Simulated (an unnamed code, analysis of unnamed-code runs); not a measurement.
# SnF4 (I4/mmm): a line between two F sites for an added hole, part 2 of 3

Aim: the energy barrier that a trapped hole meets when it moves from one F atom to another one nearby in SnF4 (I4/mmm). The model is a cell of 60 host atoms.

unnamed code; plane-wave PAW DFT, PBEsol+U; relaxation of all atoms of a supercell at fixed charge in a uniform background; PAW set soft_1.

So far. Step 2 (The cell without the carrier): The largest displacement from an ideal site is 0.028 Å.

### Step 3. The hole on the first site

The nearest neighbour or neighbours of the site start displaced and the site's starting moment is changed by the carrier's spin, since a carrier doesn't trap itself in the undistorted lattice.

A.relax/input.yaml

```yaml
crystal:
  lattice:
    - [-4.10481269, 4.10481269, 8.16445804]
    - [4.10481269, -4.10481269, 8.16445804]
    - [6.15721904, 6.15721904, -12.24668706]
  atoms:
    - { symbol: Sn, position: [0.00012, 0.000424, -5.9e-05] }
    - { symbol: F, position: [0.38596, 0.386223, -0.000323] }
    - { symbol: F, position: [0.250044, 0.00028, 0.166504] }
    - { symbol: F, position: [1.7e-05, 0.250308, 0.166529] }
    - { symbol: F, position: [0.114029, 0.114385, -8.3e-05] }
    - { symbol: Sn, position: [0.000243, 0.000416, 0.333288] }
    - { symbol: F, position: [0.386147, 0.386444, 0.33326] }
    - { symbol: F, position: [0.250189, 0.000364, 0.499869] }
    - { symbol: F, position: [0.000191, 0.250451, 0.499898] }
    - { symbol: F, position: [0.11401, 0.114251, 0.333089] }
    - { symbol: Sn, position: [0.000135, 0.000335, 0.666615] }
    - { symbol: F, position: [0.386236, 0.386385, 0.666584] }
    - { symbol: F, position: [0.250109, 0.000255, 0.833187] }
    - { symbol: F, position: [0.000225, 0.250289, 0.833253] }
    - { symbol: F, position: [0.114044, 0.113933, 0.666341] }
    - { symbol: Sn, position: [2.0e-05, 0.500353, -0.000146] }
    - { symbol: F, position: [0.386102, 0.886608, -3.4e-05] }
    - { symbol: F, position: [0.250054, 0.500432, 0.166626] }
    - { symbol: F, position: [6.4e-05, 0.750321, 0.166488] }
    - { symbol: F, position: [0.114132, 0.614127, -0.000159] }
    - { symbol: Sn, position: [-0.030627, 0.500286, 0.312801] }
    - { symbol: F, position: [0.386067, 0.886357, 0.333221] }
    - { symbol: F, position: [0.249931, 0.500279, 0.499781], spin: 1.0 }
    - { symbol: F, position: [-2.7e-05, 0.750196, 0.4998] }
    - { symbol: F, position: [0.113661, 0.61412, 0.332927] }
    - { symbol: Sn, position: [2.5e-05, 0.500428, 0.666521] }
    - { symbol: F, position: [0.386316, 0.886221, 0.666443] }
    - { symbol: F, position: [0.250052, 0.500459, 0.833247] }
    - { symbol: F, position: [-0.000124, 0.750362, 0.833075] }
    - { symbol: F, position: [0.114182, 0.614548, 0.666765] }
    - { symbol: Sn, position: [0.500221, 0.00032, -9.0e-05] }
    - { symbol: F, position: [0.886146, 0.386265, -0.000175] }
    - { symbol: F, position: [0.750172, 0.000421, 0.166538] }
    - { symbol: F, position: [0.500031, 0.250297, 0.166492] }
    - { symbol: F, position: [0.61397, 0.114378, -0.000169] }
    - { symbol: Sn, position: [0.500109, 0.000244, 0.333216] }
    - { symbol: F, position: [0.885982, 0.386201, 0.333099] }
    - { symbol: F, position: [0.75009, 0.000354, 0.499897] }
    - { symbol: F, position: [0.49999, 0.250268, 0.499805] }
    - { symbol: F, position: [0.613937, 0.114271, 0.333181] }
    - { symbol: Sn, position: [0.500271, 0.000332, 0.666539] }
    - { symbol: F, position: [0.886188, 0.386314, 0.666494] }
    - { symbol: F, position: [0.750182, 0.00052, 0.833259] }
    - { symbol: F, position: [0.50005, 0.250336, 0.833079] }
    - { symbol: F, position: [0.614176, 0.114161, 0.666407] }
    - { symbol: Sn, position: [0.499937, 0.500263, -0.000247] }
    - { symbol: F, position: [0.885856, 0.886336, -0.000351] }
    - { symbol: F, position: [0.749863, 0.500204, 0.166476] }
    - { symbol: F, position: [0.500048, 0.750237, 0.166567] }
    - { symbol: F, position: [0.61411, 0.614377, 3.0e-06] }
    - { symbol: Sn, position: [0.500024, 0.500291, 0.333122] }
    - { symbol: F, position: [0.886057, 0.886497, 0.333145] }
    - { symbol: F, position: [0.750087, 0.500378, 0.499831] }
    - { symbol: F, position: [0.500194, 0.750344, 0.499846] }
    - { symbol: F, position: [0.613986, 0.614144, 0.333045] }
    - { symbol: Sn, position: [0.530451, 0.500311, 0.686736] }
    - { symbol: F, position: [0.886097, 0.886303, 0.666508] }
    - { symbol: F, position: [0.750074, 0.50023, 0.833108] }
    - { symbol: F, position: [0.500152, 0.750325, 0.833247] }
    - { symbol: F, position: [0.61402, 0.614335, 0.666531] }
total_charge: 1
basis:
  ecutwfc: 420
  xc_grid: 2
hamiltonian:
  xc: pbesol
  hubbard:
    sites: [{ species: F, l: p, u_eff: 6.0 }]
    projectors: ortho-atomic
  pseudopotentials: { kind: paw, paw: { folder: soft_1 }, xc_functional: pbe }
kpoints:
  mp_grid: { grid: [1, 1, 1] }
magnetization:
  spin_polarized: true
  initial_magnetization: 1
  spin_locking: { lock_magnetization: hard }
scf:
  occupations: { method: fermi_dirac, width: 0.01 }
  max_iter: 120
  lower_state_search: "off"
output:
  forces: true
relax:
  f_tol: 0.015
  max_steps: 70
  escape_saddle: false
checkpoint:
  write: "../A.relax.run"
  compress: false
  write_wavefunctions: true
  write_every: 100000
```

Command:

```bash
> dft run input.yaml --threads 4 --pin off --max-ram 17899MiB --backend cpu --events-out ev --progress --plain --runs-dir out
```

Numbers of over 12 decimals in the logs are rounded to 6 here.

What it wrote:

```text
[...]
Crystal: 60 atoms, lattice volume = 825.402 Å³
Basis set: ecut = 420 eV, 16119 PW (Γ), exchange–correlation on 144×144×216 points (8 copies of the dense FFT grid, shifted against one another)
Bands: 312, of which v1, the nominal top of the filled ones, is band 252 counted from 1 (251 counted from 0)
Symmetry: 1 space group operations
[...]
k-points: 1
[...]
Starting moments: Σ|m| = 1 μB on 1 of 60 sites
[...]
SCF iter   1: F=—  HF=-109781.186621 eV  |F-HF|=—  |Δ(HF+E_count)|=         —  Δρ=4.42e-2 (↑3.99e-2 ↓4.42e-2)  dr2=3.76e1  dr2_m=6.51e-1  M=1.000 μB ∫|m|=1.189 μB  β_m=0.30  ethr=3.10e-3  ⟨swp⟩=5.0  Hψ=2336  notcnv=0  defer=92
[...]
spin=Collinear: Resta preconditioning applied to the charge; magnetization (m = ρ↑ − ρ↓) channel mixes plain (no charge-response kernel on spin).
SCF iter   2: F=—  HF=-109779.041543 eV  |F-HF|=—  |Δ(HF+E_count)|=    2.15e0  Δρ=2.93e-2 (↑2.60e-2 ↓2.93e-2)  dr2=1.61e1  dr2_m=3.82e-1  M=1.000 μB ∫|m|=1.115 μB  β_m=0.58  ethr=3.10e-3  ⟨swp⟩=2.0  Hψ=1188  notcnv=0  defer=106
[...]
SCF iter  11: F=-109780.030286 eV  HF=-109780.030286 eV  |F-HF|=1.74e-7  |Δ(HF+E_count)|=   4.09e-6  Δρ=1.10e-5 (↑7.16e-6 ↓1.10e-5)  dr2=1.08e-6  dr2_m=1.65e-7  M=1.000 μB ∫|m|=1.086 μB  ethr=5.85e-10  ⟨swp⟩=2.0  Hψ=1866  notcnv=0
SCF 1 converged in 11 iterations: F = -109780.030286 eV  dr2 = 1.08e-6
[...]
relax step   1: F+E_penalty+E_count = -109780.03028553 eV  Δ(F+E_penalty+E_count) = +0.000e0 eV  max|allowed force component| = 3.706e0 eV/Å  Δτ_max = 0.0000 Å  (11 SCF iters, dr2 threshold 5.63e-6 eV, accepted)
[...]
relax step   2: F+E_penalty+E_count = -109780.87493765 eV  Δ(F+E_penalty+E_count) = -8.447e-1 eV  max|allowed force component| = 1.063e0 eV/Å  Δτ_max = 0.1423 Å  (6 SCF iters, dr2 threshold 1.00e-4 eV, accepted)
relax step   3: F+E_penalty+E_count = -109780.98633289 eV  Δ(F+E_penalty+E_count) = -1.114e-1 eV  max|allowed force component| = 1.193e-1 eV/Å  Δτ_max = 0.0729 Å  (6 SCF iters, dr2 threshold 7.07e-5 eV, accepted)
relax step   4: F+E_penalty+E_count = -109780.99872670 eV  Δ(F+E_penalty+E_count) = -1.239e-2 eV  max|allowed force component| = 6.399e-2 eV/Å  Δτ_max = 0.0358 Å  (9 SCF iters, dr2 threshold 8.90e-7 eV, accepted)
relax step   5: F+E_penalty+E_count = -109781.00284431 eV  Δ(F+E_penalty+E_count) = -4.118e-3 eV  max|allowed force component| = 5.559e-2 eV/Å  Δτ_max = 0.0332 Å  (9 SCF iters, dr2 threshold 2.56e-7 eV, accepted)
relax step   6: F+E_penalty+E_count = -109781.00351633 eV  Δ(F+E_penalty+E_count) = -6.720e-4 eV  max|allowed force component| = 2.233e-2 eV/Å  Δτ_max = 0.0134 Å  (8 SCF iters, dr2 threshold 8.88e-7 eV, accepted)
relax step   7: F+E_penalty+E_count = -109781.00393511 eV  Δ(F+E_penalty+E_count) = -4.188e-4 eV  max|allowed force component| = 1.998e-2 eV/Å  Δτ_max = 0.0148 Å  (9 SCF iters, accepted)
relax step   8: F+E_penalty+E_count = -109781.00419451 eV  Δ(F+E_penalty+E_count) = -2.594e-4 eV  max|allowed force component| = 2.588e-2 eV/Å  Δτ_max = 0.0138 Å  (9 SCF iters, accepted)
relax step   9: F+E_penalty+E_count = -109781.00440317 eV  Δ(F+E_penalty+E_count) = -2.087e-4 eV  max|allowed force component| = 1.200e-2 eV/Å  Δτ_max = 0.0153 Å  (9 SCF iters, dr2 threshold 5.36e-7 eV, accepted)
[...]
SCF iter   2: F=-109781.004403 eV  HF=-109781.004403 eV  |F-HF|=2.88e-8  |Δ(HF+E_count)|=   1.31e-8  Δρ=1.63e-6 (↑1.03e-6 ↓1.63e-6)  dr2=3.02e-8  dr2_m=3.30e-9  M=1.000 μB ∫|m|=1.078 μB  ethr=1.38e-11  ⟨swp⟩=3.0  Hψ=1341  notcnv=0
SCF 10 converged in 2 iterations: F = -109781.004403 eV  dr2 = 3.02e-8
relax step  10: F+E_penalty+E_count = -109781.00440319 eV  Δ(F+E_penalty+E_count) = -1.960e-8 eV  max|allowed force component| = 1.200e-2 eV/Å  Δτ_max = 0.0000 Å  (2 SCF iters, accepted)
NSCF: frozen V_eff on 1 k-points
[...]
SCF converged after 2 iterations
Magnetization: 1.0000 μB (252.0000 up, 251.0000 down)
Absolute magnetization: 1.0800 μB (∫|ρ↑−ρ↓|, with the PAW one-centre terms)
[...]
Per-site moments (μB) at R_I (Å): [(-3.0467593008777188e-6, 0.767071), (-4.276968640445094e-6, 0.767849), (-7.618884108636505e-6, 0.848243), [... 57 left out ...]
Free energy (F): -109781.004403 eV
[...]
Internal energy: -109781.004403 eV  (E = F + TS)
E sigma→0 (E₀):  -109781.004403 eV
Fermi energy:    0.528493 (↑ 2.247362, ↓ 0.525613) eV
[...]
--- Forces (eV/Å), atoms counted from 1 ---
  atom   1  Sn     0.00091703    -0.00211814     0.00006157
  atom   2  F     -0.00158772    -0.00000407    -0.00232917
  [... 7 atoms left out ...]
  atom  10  F      0.00071340    -0.00280025     0.00067344
  [... 1 atom left out ...]
  atom  12  F      0.00005284     0.00184247    -0.00119313
  [... 10 atoms left out ...]
  atom  23  F      0.00005464     0.00007807     0.00008324
  [... 6 atoms left out ...]
  atom  30  F     -0.00207850     0.00165386    -0.00140419
  [... 6 atoms left out ...]
  atom  37  F      0.00118319    -0.00303366     0.00096034
  [... 1 atom left out ...]
  atom  39  F      0.00608970     0.00255686     0.00093090
  [... 16 atoms left out ...]
  atom  56  Sn     0.00208006    -0.01145525     0.00637240
  [... 1 atom left out ...]
  atom  58  F      0.00009991     0.01111433    -0.00198308
  atom  59  F     -0.00622316     0.00120846    -0.00012904
  atom  60  F     -0.00165926     0.00307465    -0.00093420
  max |Σ_I F_I| component: 2.11e-6 eV/Å
--- Band table (eV) ---
[...]
Occupation matrices written to <dir>
--- Relaxed structure (10 steps of the walk, 10 accepted, 0 SCFs on fresh bases) ---
  F+E_penalty+E_count = -109781.00440319 eV   max|allowed force component| = 1.200e-2 eV/Å
  atoms:
    - { symbol: Sn, position: [-0.000395, 0.001549, -0.000374] }
    - { symbol: F, position: [0.376639, 0.387276, -0.005040] }
    [... 7 atoms left out ...]
    - { symbol: F, position: [0.112137, 0.116770, 0.333376] }
    [... 1 atom left out ...]
    - { symbol: F, position: [0.371525, 0.394411, 0.652142] }
    [... 10 atoms left out ...]
    - { symbol: F, position: [0.250059, 0.500392, 0.499891] }
    [... 6 atoms left out ...]
    - { symbol: F, position: [0.108968, 0.610771, 0.660424] }
    [... 6 atoms left out ...]
    - { symbol: F, position: [0.896829, 0.386829, 0.339378] }
    [... 1 atom left out ...]
    - { symbol: F, position: [0.515307, 0.255709, 0.511953] }
    [... 16 atoms left out ...]
    - { symbol: Sn, position: [0.543799, 0.502713, 0.693816] }
    [... 1 atom left out ...]
    - { symbol: F, position: [0.773650, 0.499102, 0.849990] }
    - { symbol: F, position: [0.516788, 0.748768, 0.840097] }
    - { symbol: F, position: [0.603283, 0.613815, 0.660301] }
```

The job ended after 2.1 min (4 threads of Intel Xeon Platinum 8259CL at 2.50GHz (Skylake/Cascade Lake), shared host; peak memory 1.9 GiB).

Step by step:

```
step  energy less that of the first step (eV)  largest force component (eV/Å)
   1                                   0.0000                          3.7056
   2                                  -0.8447                          1.0632
   3                                  -0.9560                          0.1193
   4                                  -0.9684                          0.0640
   5                                  -0.9726                          0.0556
   6                                  -0.9732                          0.0223
   7                                  -0.9736                          0.0200
   8                                  -0.9739                          0.0259
   9                                  -0.9741                          0.0120
  10                                  -0.9741                          0.0120
```

The atoms that moved most (Å):

| atom | dx | dy | dz | length |
| --- | --- | --- | --- | --- |
| F25 | -0.004 | 0.184 | -0.121 | 0.220 |
| F12 | 0.004 | -0.182 | 0.122 | 0.220 |
| F58 | 0.003 | 0.205 | -0.023 | 0.207 |
| F48 | -0.002 | -0.205 | 0.026 | 0.206 |
| Sn16 | -0.003 | 0.185 | 0.013 | 0.185 |
| Sn46 | 0.002 | -0.184 | -0.012 | 0.184 |
| F50 | -0.080 | -0.139 | -0.010 | 0.161 |
| F32 | 0.079 | 0.138 | 0.010 | 0.159 |

The moves above count from the input, in which the site's nearest neighbours were already displaced; the distances below compare with the cell without the carrier.

Distances from F23 without and with the hole:

```csv
atom,without (Å),with (Å)
Sn56,2.05,2.39
Sn21,2.05,2.39
F12,2.77,2.55
F25,2.77,2.55
```

The largest changes of the moments are 0.91 μB on F23, 0.02 μB on F12 and 0.02 μB on F25. The largest part sits on the chosen site.

### Step 4. The hole on the second site

The same start is made on the second site, to get the end of the hop.

B.relax/input.yaml

```yaml
crystal:
  lattice:
    - [-4.10481269, 4.10481269, 8.16445804]
    - [4.10481269, -4.10481269, 8.16445804]
    - [6.15721904, 6.15721904, -12.24668706]
  atoms:
    - { symbol: Sn, position: [0.00012, 0.000424, -5.9e-05] }
    - { symbol: F, position: [0.38596, 0.386223, -0.000323] }
[... 7 atom lines left out ...]
    - { symbol: F, position: [0.11401, 0.114251, 0.333089] }
[... 1 atom line left out ...]
    - { symbol: F, position: [0.386236, 0.386385, 0.666584], spin: 1.0 }
[... 10 atom lines left out ...]
    - { symbol: F, position: [0.249931, 0.500279, 0.499781] }
[... 15 atom lines left out ...]
    - { symbol: F, position: [0.49999, 0.250268, 0.499805] }
[... 16 atom lines left out ...]
    - { symbol: Sn, position: [0.515309, 0.515621, 0.666435] }
[... 2 atom lines left out ...]
    - { symbol: F, position: [0.500152, 0.750325, 0.833247] }
    - { symbol: F, position: [0.61402, 0.614335, 0.666531] }
total_charge: 1
basis:
  ecutwfc: 420
  xc_grid: 2
hamiltonian:
  xc: pbesol
  hubbard:
    sites: [{ species: F, l: p, u_eff: 6.0 }]
    projectors: ortho-atomic
  pseudopotentials: { kind: paw, paw: { folder: soft_1 }, xc_functional: pbe }
kpoints:
  mp_grid: { grid: [1, 1, 1] }
magnetization:
  spin_polarized: true
  initial_magnetization: 1
  spin_locking: { lock_magnetization: hard }
scf:
  occupations: { method: fermi_dirac, width: 0.01 }
  max_iter: 120
  lower_state_search: "off"
output:
  forces: true
relax:
  f_tol: 0.015
  max_steps: 70
  escape_saddle: false
checkpoint:
  write: "../B.relax.run"
  compress: false
  write_wavefunctions: true
  write_every: 100000
```

What it wrote:

```text
[...]
Crystal: 60 atoms, lattice volume = 825.402 Å³
Basis set: ecut = 420 eV, 16119 PW (Γ), exchange–correlation on 144×144×216 points (8 copies of the dense FFT grid, shifted against one another)
Bands: 312, of which v1, the nominal top of the filled ones, is band 252 counted from 1 (251 counted from 0)
Symmetry: 1 space group operations
[...]
k-points: 1
[...]
Starting moments: Σ|m| = 1 μB on 1 of 60 sites
[...]
SCF iter   1: F=—  HF=-109781.115047 eV  |F-HF|=—  |Δ(HF+E_count)|=         —  Δρ=4.15e-2 (↑4.00e-2 ↓4.15e-2)  dr2=3.85e1  dr2_m=1.29e-1  M=1.000 μB ∫|m|=1.250 μB  β_m=0.30  ethr=3.10e-3  ⟨swp⟩=5.0  Hψ=2478  notcnv=0  defer=90
[...]
spin=Collinear: Kerker preconditioning applied to the charge; magnetization (m = ρ↑ − ρ↓) channel mixes plain (no charge-response kernel on spin).
[...]
--- Relaxed structure (7 steps of the walk, 7 accepted, 0 SCFs on fresh bases) ---
  F+E_penalty+E_count = -109781.77307906 eV   max|allowed force component| = 9.136e-3 eV/Å
  atoms:
    - { symbol: Sn, position: [0.002142, 0.002386, -0.001460] }
    - { symbol: F, position: [0.384600, 0.384812, 0.004875] }
    [... 7 atoms left out ...]
    - { symbol: F, position: [0.115073, 0.115284, 0.341560] }
    [... 1 atom left out ...]
    - { symbol: F, position: [0.380880, 0.381138, 0.666124] }
    [... 10 atoms left out ...]
    - { symbol: F, position: [0.266536, 0.502300, 0.508719] }
    [... 6 atoms left out ...]
    - { symbol: F, position: [0.135404, 0.588226, 0.666613] }
    [... 6 atoms left out ...]
    - { symbol: F, position: [0.897063, 0.385204, 0.339020] }
    [... 1 atom left out ...]
    - { symbol: F, position: [0.501899, 0.266798, 0.508815] }
    [... 16 atoms left out ...]
    - { symbol: Sn, position: [0.526399, 0.526651, 0.667294] }
    [... 1 atom left out ...]
    - { symbol: F, position: [0.739361, 0.503197, 0.824903] }
    - { symbol: F, position: [0.502810, 0.739327, 0.824809] }
    - { symbol: F, position: [0.639990, 0.640250, 0.667530] }
[key lines of the parts left out:]
SCF converged after 14 iterations
Magnetization: 1.0000 μB (252.0000 up, 251.0000 down)
Free energy (F): -109781.773079 eV
Fermi energy:    1.053758 (↑ 2.103265, ↓ 1.050102) eV
```

Run time: 2.5 min. Hardware: 4 threads; peak memory 1.9 GiB; 9.6 min of CPU time.

Distances from F12 without and with the hole:

| atom | without (Å) | with (Å) |
| --- | --- | --- |
| Sn56 | 1.86 | 2.36 |
| F30 | 2.93 | 2.65 |
| F45 | 2.93 | 2.65 |
| F39 | 2.77 | 2.77 |
| F58 | 2.77 | 2.78 |
| F59 | 2.77 | 2.77 |
| F23 | 2.77 | 2.77 |

The largest changes of the moments are 0.93 μB on F12, 0.01 μB on F30 and 0.01 μB on F45. The largest part sits on the chosen site.

(Part 2 of 3 ends here.)

[Logs are printed without paths, hosts, clocks, repeated set-up lines and the standing remarks that a program may print on its own settings, such as how far it seeks lower states.]

[Hosts, paths, dates, database ids (printed as entryN), source tags and the programs' standing remarks are cut or masked in the printed files.]
